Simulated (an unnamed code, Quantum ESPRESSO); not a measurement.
# Ta (Im-3m): electron–phonon coupling with Quantum ESPRESSO

Wanted: phonons, linewidths and couplings of Ta (Im-3m) from a second program.

Calculated with the unnamed code and Quantum ESPRESSO 7.5; DFT PBE, scalar-relativistic, plane waves, PAW, in the first sound run; inputs show where later runs differ.

**1. Starting point**

Symmetry: Im-3m, No. 229, cubic system. Conventional cell: a = 3.303 Å, b = 3.303 Å, c = 3.303 Å, α = 90.00°, β = 90.00°, γ = 90.00°. Nearest to Ta lie 8 Ta at 2.86 Å.

**2. Relaxing cell and atoms**

The structure is brought to rest under this functional.

input.yaml

```yaml
crystal:
  lattice:
    - [-1.65128, 1.65128, 1.65128]
    - [1.65128, -1.65128, 1.65128]
    - [1.65128, 1.65128, -1.65128]
  atoms:
    - { symbol: Ta, position: [0.0, 0.0, 0.0] }
kpoints:
  mp_grid: { grid: [12, 12, 12] }
hamiltonian:
  xc: pbe
scf:
  occupations: { method: gaussian, width: 0.1 }
output:
  forces: true
  stress: true
  eigenvalues: true
relax:
  adjacent_minimum: "off"
  f_tol: 0.005
  max_steps: 80
  cell: { stress_tol: 0.05 }
```

Started as:

```console
dft run input.yaml --threads 4 --pin off --max-ram 8192MiB --backend cpu --events-out ev --progress --plain --runs-dir out
```

Numbers of over 12 decimals in the logs are rounded to 6 here.

The log of the run:

```text
[the first part of the log is left out]
  E_local      = -554.483499  (includes V_loc(G=0)·N_el)
  E_nonlocal   = 14.847407
  E_hartree    = 192.137395
  E_xc         = -218.376003
  E_vxc        = -203.941839  (∫ρ·V_xc dr)
  E_paw        = -8396.633181  (= ΣΔE_a)
  E_vpaw       = -112.984773  (= ΣTr[D̂ρ^β])
  E_aug_tail   = 0.000131  (compensation charges beyond the density's cutoff)
  E_ewald      = -1335.480922
  E_smearing   = -0.010193  (= −TS)
  E_closure    = 0.000000  (closes the sum)
  Σ components = -9932.246263   (vs F -9932.246263, Δ=0.00e0)
--- Forces (eV/Å), atoms counted from 1 ---
  atom   1  Ta    -0.00000000    -0.00000000     0.00000000
  max |Σ_I F_I| component: 1.13e-32 eV/Å
--- Stress (GPa, compression-positive) ---
        0.003934      -0.000000       0.000000
       -0.000000       0.003934       0.000000
       -0.000000       0.000000       0.003934
  P = ⅓ Tr σ = 0.0039 GPa (0.039 kbar)
--- Band table (eV; the first three rows and the last of 72) ---
  k-point 0: bands = ["-48.6974", "-14.6632", "-14.6632", "-14.6632", "10.5370", "19.1335", "19.1335", "19.1335", "22.3652", "22.3652", "32.9626"]
  k-point 1: bands = ["-48.6900", "-14.7452", "-14.6886", "-14.6636", "10.8393", "18.9384", "19.0696", "19.4327", "22.0673", "22.3672", "33.2265"]
  k-point 2: bands = ["-48.6700", "-14.9643", "-14.7574", "-14.6648", "11.6748", "18.4506", "18.7645", "20.3091", "21.6961", "22.4071", "33.6774"]
  k-point 71: bands = ["-48.5052", "-15.4542", "-15.4542", "-15.4542", "14.6587", "14.6587", "25.1468", "25.1468", "25.1468", "26.8951", "26.8951"]
--- Relaxed structure (4 steps of the walk, 3 accepted, 1 SCFs on fresh bases) ---
  F+E_penalty+E_count = -9932.24626292 eV   max|allowed force component| = 0.000e0 eV/Å   (the final SCF, on the basis selected at the relaxed cell)
  cell:  # Å, volume = 18.2269 Å³
    - [-1.657871, 1.657871, 1.657871]
    - [1.657871, -1.657871, 1.657871]
    - [1.657871, 1.657871, -1.657871]
  atoms:
    - { symbol: Ta, position: [0.0, 0.0, 0.0] }
```

Elapsed: 1.2 s, on 4 threads of Arm Neoverse V2, shared host; peak memory 0.28 GiB.

The steps of the relaxation:

```tsv
step	energy less that of the first step (eV)	largest force component (eV/Å)	pressure (GPa)	volume (Å³)
1	0.0000	0.0000	2.24	18.01
2	0.0092	0.0000	-5.52	18.82
3	-0.0014	0.0000	-0.09	18.24
4	-0.0014	0.0000	0.00	18.23
5	-0.0015	0.0000	0.00	18.23
```

The log counts 1 steps on a newly chosen plane-wave basis, not all of them marked here; energy and pressure can jump at such steps. Relaxation step 2 was tried and not accepted.

```tsv
conventional cell, symmetrised	before	after	change
a (Å)	3.303	3.316	+0.4 %
b (Å)	3.303	3.316	+0.4 %
c (Å)	3.303	3.316	+0.4 %
volume (Å³/atom)	18.01	18.23	+1.2 %
```

The relaxed structure:

```xyz
1
Lattice="-1.6579 1.6579 1.6579 1.6579 -1.6579 1.6579 1.6579 1.6579 -1.6579" Properties=species:S:1:pos:R:3 pbc="T T T"
Ta    0.0000    0.0000    0.0000
```

Numbers from this step:

* pressure: 0.003934 GPa
* volume per atom: 18.23 Å³
* metallic on mesh: yes
* gap on the k-mesh: 0 eV

The largest force is now zero by symmetry and the largest stress component 0.0039 GPa.

**3. Second program, ground state**

ph.x needs a tightly converged ground state on the same k mesh; the cell is that of the step before.

This step: DFT PBE, scalar-relativistic, plane waves, GBRV ultrasoft pseudopotentials (Quantum ESPRESSO 7.5).

pw.in

```
 &control
    calculation='scf',
    prefix='x',
    outdir='./tmp',
    pseudo_dir='./pseudo',
    tprnfor=.true.,
    tstress=.true.,
 /
 &system
    ibrav=0,
    nat=1,
    ntyp=1,
    ecutwfc=45.0,
    ecutrho=360.0,
    occupations='smearing',
    smearing='fd',
    degauss=0.00734986,
    nbnd=14,
 /
 &electrons
    conv_thr=1.0d-11,
    mixing_beta=0.5,
 /
ATOMIC_SPECIES
 Ta    180.9479  Ta.upf
CELL_PARAMETERS angstrom
    -1.657871021    1.657871021    1.657871021
     1.657871021   -1.657871021    1.657871021
     1.657871021    1.657871021   -1.657871021
ATOMIC_POSITIONS crystal
 Ta     0.000000000   0.000000000   0.000000000
K_POINTS automatic
 12 12 12 0 0 0
```

Started as:

```console
OMP_NUM_THREADS=1 mpirun -n 4 pw.x -nk 4 -in pw.in > pw.x.log
```

The log of the run:

```text
Program PWSCF v.7.5

     This program is part of the open-source Quantum ESPRESSO suite
     for quantum simulation of materials; please cite
         "P. Giannozzi et al., J. Phys.:Condens. Matter 21 395502 (2009);
         "P. Giannozzi et al., J. Phys.:Condens. Matter 29 465901 (2017);
         "P. Giannozzi et al., J. Chem. Phys. 152 154105 (2020);
     in publications or presentations arising from this work. More details at

     Message from routine setup:
     using ibrav=0 with symmetry is DISCOURAGED, use correct ibrav instead

     G-vector sticks info
     --------------------
     sticks:   dense  smooth     PW     G-vecs:    dense   smooth      PW
     Sum         801     399    159                14243     5017    1253

     Using Slab Decomposition

     bravais-lattice index     =            0
     lattice parameter (alat)  =       5.4264  a.u.
     unit-cell volume          =     123.0010 (a.u.)^3
     number of atoms/cell      =            1
     number of atomic types    =            1
     number of electrons       =        13.00
     number of Kohn-Sham states=           14
     kinetic-energy cutoff     =      45.0000  Ry
     charge density cutoff     =     360.0000  Ry
     scf convergence threshold =      1.0E-11
     mixing beta               =       0.5000
     number of iterations used =            8  plain     mixing
     Exchange-correlation= SLA  PW   PBE  PBE
                           (   1   4   3   4   0   0   0)

     celldm(1)=   5.426380  celldm(2)=   0.000000  celldm(3)=   0.000000
     celldm(4)=   0.000000  celldm(5)=   0.000000  celldm(6)=   0.000000

     crystal axes: (cart. coord. in units of alat)
               a(1) = (  -0.577350   0.577350   0.577350 )
               a(2) = (   0.577350  -0.577350   0.577350 )
               a(3) = (   0.577350   0.577350  -0.577350 )

     reciprocal axes: (cart. coord. in units 2 pi/alat)
               b(1) = ( -0.000000  0.866025  0.866025 )
               b(2) = (  0.866025 -0.000000  0.866025 )
               b(3) = (  0.866025  0.866025  0.000000 )

     PseudoPot. # 1 for Ta read from file:
     ./pseudo/Ta.upf
     Pseudo is Ultrasoft + core correction, Zval = 13.0
     Using radial grid of  921 points,  7 beta functions with:
                l(1) =   0
                l(2) =   0
                l(3) =   1
                l(4) =   1
                l(5) =   2
                l(6) =   2
                l(7) =   3
     Q(r) pseudized with  6 coefficients,  rinner =    1.300   1.300   1.300
                                                       1.300   1.300   1.300
                                                       1.300

     atomic species   valence    mass     pseudopotential
     Ta               13.00   180.94790     Ta( 1.00)

     48 Sym. Ops., with inversion, found

   Cartesian axes

     site n.     atom                  positions (alat units)
         1        Ta     tau(   1) = (   0.0000000   0.0000000   0.0000000  )

     number of k points=    72  Fermi-Dirac smearing, width (Ry)=  0.0073
                       cart. coord. in units 2pi/alat
        k(    1) = (   0.0000000   0.0000000   0.0000000), wk =   0.0011574
        k(    2) = (   0.0721688   0.0721688   0.0000000), wk =   0.0138889
        k(    3) = (   0.1443376   0.1443376   0.0000000), wk =   0.0138889
        k(    4) = (   0.2165064   0.2165064   0.0000000), wk =   0.0138889
        k(    5) = (   0.2886751   0.2886751   0.0000000), wk =   0.0138889
        k(    6) = (   0.3608439   0.3608439   0.0000000), wk =   0.0138889
        k(    7) = (  -0.4330127  -0.4330127   0.0000000), wk =   0.0069444
        k(    8) = (   0.1443376   0.0721688   0.0721688), wk =   0.0277778
        k(    9) = (   0.2165064   0.1443376   0.0721688), wk =   0.0555556
        k(   10) = (   0.2886751   0.2165064   0.0721688), wk =   0.0555556
        k(   11) = (   0.3608439   0.2886751   0.0721688), wk =   0.0555556
        k(   12) = (   0.4330127   0.3608439   0.0721688), wk =   0.0555556
        k(   13) = (   0.2886751   0.1443376   0.1443376), wk =   0.0277778
        k(   14) = (   0.3608439   0.2165064   0.1443376), wk =   0.0555556
        k(   15) = (   0.4330127   0.2886751   0.1443376), wk =   0.0555556
        k(   16) = (   0.5051815   0.3608439   0.1443376), wk =   0.0277778
[...]
k(   65) = (  -0.7216878  -0.1443376  -0.1443376), wk =   0.0092593
        k(   66) = (  -0.0000000  -0.0000000   0.5773503), wk =   0.0069444
        k(   67) = (   0.0000000  -0.0721688   0.6495191), wk =   0.0277778
        k(   68) = (  -0.8660254  -0.1443376  -0.1443376), wk =   0.0138889
        k(   69) = (  -0.7938566  -0.0721688  -0.1443376), wk =   0.0277778
        k(   70) = (   0.0000000   0.0000000   0.7216878), wk =   0.0069444
        k(   71) = (  -0.8660254  -0.0721688  -0.0721688), wk =   0.0138889
        k(   72) = (  -0.8660254  -0.8660254  -0.8660254), wk =   0.0011574

     Dense  grid:    14243 G-vectors     FFT dimensions: (  36,  36,  36)

     Smooth grid:     5017 G-vectors     FFT dimensions: (  24,  24,  24)

     Initial potential from superposition of free atoms

     starting charge      12.9989, renormalised to      13.0000

     negative rho (up, down):  9.381E-02 0.000E+00
     Starting wfcs are   13 randomized atomic wfcs +    1 random wfcs

     Self-consistent Calculation

     iteration #  1     ecut=    45.00 Ry     beta= 0.50
     Davidson diagonalization with overlap
     ethr =  1.00E-02,  avg # of iterations =  4.2

     Threshold (ethr) on eigenvalues was too large:
     Diagonalizing with lowered threshold

     Davidson diagonalization with overlap
     ethr =  1.87E-04,  avg # of iterations =  1.6

     negative rho (up, down):  9.602E-02 0.000E+00

     total energy              =    -141.88036513 Ry
     estimated scf accuracy    <       0.02468883 Ry

     iteration #  2     ecut=    45.00 Ry     beta= 0.50
     Davidson diagonalization with overlap
     ethr =  1.90E-04,  avg # of iterations =  1.6

     negative rho (up, down):  9.775E-02 0.000E+00

     total energy              =    -141.88257272 Ry
     estimated scf accuracy    <       0.00167941 Ry

     iteration #  3     ecut=    45.00 Ry     beta= 0.50
     Davidson diagonalization with overlap
     ethr =  1.29E-05,  avg # of iterations =  1.9

     negative rho (up, down):  9.881E-02 0.000E+00

     total energy              =    -141.88274859 Ry
     estimated scf accuracy    <       0.00013466 Ry

     iteration #  4     ecut=    45.00 Ry     beta= 0.50
[...]
k =-0.4330-0.4330 0.0000 (   630 PWs)   bands (ev):

   -48.6882 -15.8598 -15.0961 -14.7371  14.0514  16.8733  19.8952  22.2237
    23.2404  26.0730  29.9166  30.0290  34.7195  39.8802

          k = 0.1443 0.0722 0.0722 (   633 PWs)   bands (ev):

   -48.7768 -14.9626 -14.7834 -14.7506  11.3787  18.6562  18.7554  20.0444
    21.6398  22.4524  33.6173  34.4326  34.7693  39.6061

          k = 0.2165 0.1443 0.0722 (   624 PWs)   bands (ev):

   -48.7532 -15.2051 -14.8656 -14.7597  12.3903  18.1245  18.3126  21.2066
    21.4453  22.6537  33.9024  35.0611  35.9460  38.9497

          k = 0.2887 0.2165 0.0722 (   628 PWs)   bands (ev):

   -48.7258 -15.4718 -14.9701 -14.7634  13.4970  17.5719  18.0197  21.6694
    22.8308  22.8832  32.5401  33.9151  37.6082  38.5879

          k = 0.3608 0.2887 0.0722 (   629 PWs)   bands (ev):

   -48.7020 -15.6940 -15.0605 -14.7658  14.1440  17.1618  18.4551  22.0657
    23.0959  24.6494  30.9815  31.8423  36.4748  39.9772

          k = 0.4330 0.3608 0.0722 (   625 PWs)   bands (ev):

   -48.6882 -15.8189 -15.1124 -14.7672  14.2725  16.9452  19.3341  22.1424
    23.3580  26.1077  29.7460  30.6498  34.8156  40.0580

          k = 0.2887 0.1443 0.1443 (   626 PWs)   bands (ev):

   -48.7295 -15.4128 -14.9462 -14.7992  13.4620  17.6676  17.8628  21.3576
    22.6971  23.0101  33.1083  34.7551  36.6314  37.5082

          k = 0.3608 0.2165 0.1443 (   627 PWs)   bands (ev):

   -48.7057 -15.5972 -15.0652 -14.8169  14.4529  17.2361  17.7909  21.6522
    23.1588  24.5406  31.3490  33.6400  35.6980  37.8734

          k = 0.4330 0.2887 0.1443 (   627 PWs)   bands (ev):

   -48.6882 -15.7210 -15.1652 -14.8243  14.8484  17.0522  18.2965  22.0013
    23.2799  26.3416  29.5555  32.0939  34.6615  39.5034

          k = 0.5052 0.3608 0.1443 (   622 PWs)   bands (ev):

   -48.6818 -15.7641 -15.2033 -14.8265  14.8829  16.9945  18.7229  22.0215
    23.5137  27.2475  28.5897  31.5134  34.2074  39.8255

          k = 0.4330 0.2165 0.2165 (   625 PWs)   bands (ev):

[...]
k =-0.0000-0.0000 0.1443 (   631 PWs)   bands (ev):

[...]
k = 0.0000-0.0722 0.2165 (   631 PWs)   bands (ev):

[...]
k = 0.0000-0.1443 0.2887 (   624 PWs)   bands (ev):

[...]
k = 0.0722-0.0722 0.2887 (   622 PWs)   bands (ev):

[...]
k =-0.0000-0.2165 0.3608 (   627 PWs)   bands (ev):

[...]
k = 0.0722-0.1443 0.3608 (   626 PWs)   bands (ev):

[...]
k = 0.0000-0.2887 0.4330 (   632 PWs)   bands (ev):

[...]
k = 0.0722-0.2165 0.4330 (   626 PWs)   bands (ev):

[...]
k = 0.1443-0.1443 0.4330 (   625 PWs)   bands (ev):

[...]
k =-0.8660-0.3608-0.3608 (   628 PWs)   bands (ev):

[...]
k =-0.7939-0.2887-0.3608 (   624 PWs)   bands (ev):

[...]
k =-0.7217-0.2165-0.3608 (   621 PWs)   bands (ev):

[...]
k =-0.7217-0.2887-0.2887 (   619 PWs)   bands (ev):

[...]
k =-0.6495-0.2165-0.2887 (   625 PWs)   bands (ev):

[...]
k = 0.2887 0.2887 0.2887 (   619 PWs)   bands (ev):

[...]
k = 0.3608 0.3608 0.2887 (   626 PWs)   bands (ev):

[...]
k = 0.4330 0.4330 0.2887 (   634 PWs)   bands (ev):

[...]
k = 0.0000 0.0000 0.2887 (   615 PWs)   bands (ev):

[...]
k = 0.4330 0.3608 0.3608 (   633 PWs)   bands (ev):

[...]
k = 0.0000-0.0722 0.3608 (   621 PWs)   bands (ev):

[...]
k =-0.0000-0.1443 0.4330 (   628 PWs)   bands (ev):

[...]
k = 0.0722-0.0722 0.4330 (   622 PWs)   bands (ev):

[...]
k = 0.0000-0.2165 0.5052 (   625 PWs)   bands (ev):

[...]
k = 0.0722-0.1443 0.5052 (   625 PWs)   bands (ev):

[...]
k =-0.8660-0.2887-0.2887 (   636 PWs)   bands (ev):

[...]
k =-0.7939-0.2165-0.2887 (   630 PWs)   bands (ev):

[...]
k =-0.7217-0.1443-0.2887 (   625 PWs)   bands (ev):

[...]
k =-0.7217-0.2165-0.2165 (   624 PWs)   bands (ev):

[...]
k = 0.4330 0.4330 0.4330 (   664 PWs)   bands (ev):

[...]
k = 0.0000 0.0000 0.4330 (   619 PWs)   bands (ev):

[...]
k =-0.0000-0.0722 0.5052 (   627 PWs)   bands (ev):

[...]
k = 0.0000-0.1443 0.5774 (   626 PWs)   bands (ev):

[...]
k = 0.0722-0.0722 0.5774 (   627 PWs)   bands (ev):

[...]
k =-0.8660-0.2165-0.2165 (   636 PWs)   bands (ev):

[...]
k =-0.7939-0.1443-0.2165 (   630 PWs)   bands (ev):

[...]
k =-0.7217-0.1443-0.1443 (   643 PWs)   bands (ev):

   -48.6351 -15.5467 -15.5467 -15.1857  15.7276  15.7276  19.1323  23.3072
[...]
k =-0.0000-0.0000 0.5774 (   623 PWs)   bands (ev):

   -48.6494 -15.4791 -15.3169 -15.3169  15.6251  15.9345  20.9133  20.9133
[...]
k = 0.0000-0.0722 0.6495 (   636 PWs)   bands (ev):

   -48.6332 -15.5614 -15.3900 -15.3398  15.4208  15.5596  21.3128  21.3429
[...]
k =-0.8660-0.1443-0.1443 (   640 PWs)   bands (ev):

   -48.6272 -15.6064 -15.4165 -15.3324  15.2451  15.4997  21.3379  21.3435
    25.3485  26.6874  28.5584  30.4364  37.1337  39.4379

          k =-0.7939-0.0722-0.1443 (   639 PWs)   bands (ev):

   -48.6225 -15.5613 -15.4868 -15.3547  15.1648  15.2521  21.2317  23.0708
    24.3896  26.8606  28.9884  29.6045  36.6662  39.9271

          k = 0.0000 0.0000 0.7217 (   642 PWs)   bands (ev):

   -48.6179 -15.5185 -15.4647 -15.4647  14.9710  15.0686  22.9811  22.9811
    24.5178  25.2277  29.6665  29.6665  35.4223  40.1717

          k =-0.8660-0.0722-0.0722 (   642 PWs)   bands (ev):

   -48.6123 -15.5424 -15.4918 -15.4697  14.8198  14.8623  23.4755  23.4881
    25.1862  26.8347  27.7895  28.4544  34.9893  40.5594

          k =-0.8660-0.8660-0.8660 (   610 PWs)   bands (ev):

   -48.6068 -15.5183 -15.5183 -15.5183  14.6442  14.6442  25.1290  25.1290
    25.1290  26.8557  26.8557  26.8557  33.8248  41.1322

     the Fermi energy is    18.3760 ev

!    total energy              =    -141.88275240 Ry
     estimated scf accuracy    <          2.4E-12 Ry
     smearing contrib. (-TS)   =      -0.00364881 Ry
     internal energy E=F+TS    =    -141.87910359 Ry

     The total energy is F=E-TS. E is the sum of the following terms:
     one-electron contribution =     -15.74195476 Ry
     hartree contribution      =      14.27566531 Ry
     xc contribution           =     -42.25677678 Ry
     ewald contribution        =     -98.15603735 Ry

     convergence has been achieved in   8 iterations

     negative rho (up, down):  9.877E-02 0.000E+00

     Forces acting on atoms (cartesian axes, Ry/au):

     atom    1 type  1   force =     0.00000000    0.00000000    0.00000000

     Total force =     0.000000     Total SCF correction =     0.000000

     Computing stress (Cartesian axis) and pressure

     negative rho (up, down):  9.877E-02 0.000E+00
          total   stress  (Ry/bohr**3)                   (kbar)     P=       -5.13
  -0.00003485  -0.00000000  -0.00000000           -5.13       -0.00       -0.00
  -0.00000000  -0.00003485  -0.00000000           -0.00       -5.13       -0.00
  -0.00000000  -0.00000000  -0.00003485           -0.00       -0.00       -5.13

     Writing all to output data dir ./tmp/x.save/ :
     XML data file, charge density, pseudopotentials, collected wavefunctions

   JOB DONE.
```

This step gave:

```yaml
pressure: -0.513 GPa
```

With these potentials, mesh and smearing the cell is at -0.51 GPa.

(Continued in part 2 of 5.)

[Logs are printed without paths, hosts, clocks, repeated set-up lines and the standing remarks that a program may print on its own settings, such as how far it seeks lower states.]

[Hosts, paths, dates, database ids (printed as entryN), source tags and the programs' standing remarks are cut or masked in the printed files.]
